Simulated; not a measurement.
# TaSi2N4 bilayer, AB: dipole of the cell against applied field, fitted and tested on a withheld row

System: TaSi2N4 bilayer, AB, 8 N, 4 Si and 2 Ta in the cell. Cell as run: a = 2.951, b = 2.951, c = 34.911 Å, angles 90.0, 90.0, 120.0°, 14 atoms. From the study “TaSi2N4 bilayer (AB) in a perpendicular field”.

Method: plane-wave DFT, PBE-D3(BJ), built-in PAW; response to a field along the normal, atoms held. The program's warnings: xc potential rough in thin density. There is no gap over 0.03 eV, with or without the field. Spin-orbit coupling is left out, which matters for the bands of elements this heavy. The outer anions sit over the metal atoms, one of several polytypes of such layers and not the lowest for every compound.

The table, with one value held back:

```csv
applied field (V/Å),dipole of the cell (e·Å)
-0.3,-0.2243
-0.1,-0.0751
0,-0.0005
0.1,?
0.5,0.3724
```

Q: Fit the rows given and predict the dipole of the cell at applied field = 0.1 V/Å.

**Law.** In a weak field the induced dipole is proportional to the field, so the points should lie on a straight line whose intercept is the permanent dipole. In symbols, p = c0 + c1 F, with dipole of the cell in e·Å.

**Fit.** Least squares on 4 rows: the means are 0.025 for F and 0.018125 for the value; the sums about the means are Sxx = 0.3475 and Sxy = 0.259187. So c1 = Sxy/Sxx = 0.745863 and c0 = 0.018125 − c1 × 0.025 = -5.2158e-4.

| applied field (V/Å) | computed | fit | computed − fit |
| --- | --- | --- | --- |
| -0.3 | -0.2243 | -0.22428 | -0.00002 |
| -0.1 | -0.0751 | -0.07511 | 0.00001 |
| 0 | -0.0005 | -0.00052 | 0.00002 |
| 0.5 | 0.3724 | 0.37241 | -0.00001 |

The slope, 0.746 e Å²/V, is the response of the cell; times 14.40 eV Å it is a polarisability volume α of 10.7 Å³. Over the cell's area of 7.539 Å², 4πα/A = 17.9 Å, which in a slab model is d (1 − 1/ε).

**Prediction.** At applied field = 0.1 V/Å the law predicts 0.07406 e·Å. The computed value is 0.0740 e·Å, within one unit of its last digit of the prediction. The row lies between fitted rows, so this is an interpolation. The miss is of the size of the rounding of the printed values.

Measured cost of this study's runs, whether or not they are used above (PBE-D3(BJ), spin-polarised, TaSi2N4, 14 atoms, k-mesh 18×18×1, cutoff 420 eV), all on 4 threads of Intel Xeon Platinum 8488C (Sapphire Rapids), shared host:

| run | runs | wall time |
| --- | --- | --- |
| SCF, bands and DOS | 2 | 1.8 to 2 min each |
| SCF and bands | 3 | 80 to 84 s each |

[Logs are printed without paths, hosts, clocks, repeated set-up lines and the standing remarks that a program may print on its own settings, such as how far it seeks lower states.]

[Hosts, paths, dates, database ids (printed as entryN), source tags and the programs' standing remarks are cut or masked in the printed files.]

[Maps of the electrostatic potential energy from the program leave out the sawtooth potential of an applied field or a dipole correction, so their vacuum need not be flat; planar profiles and work functions include it.]
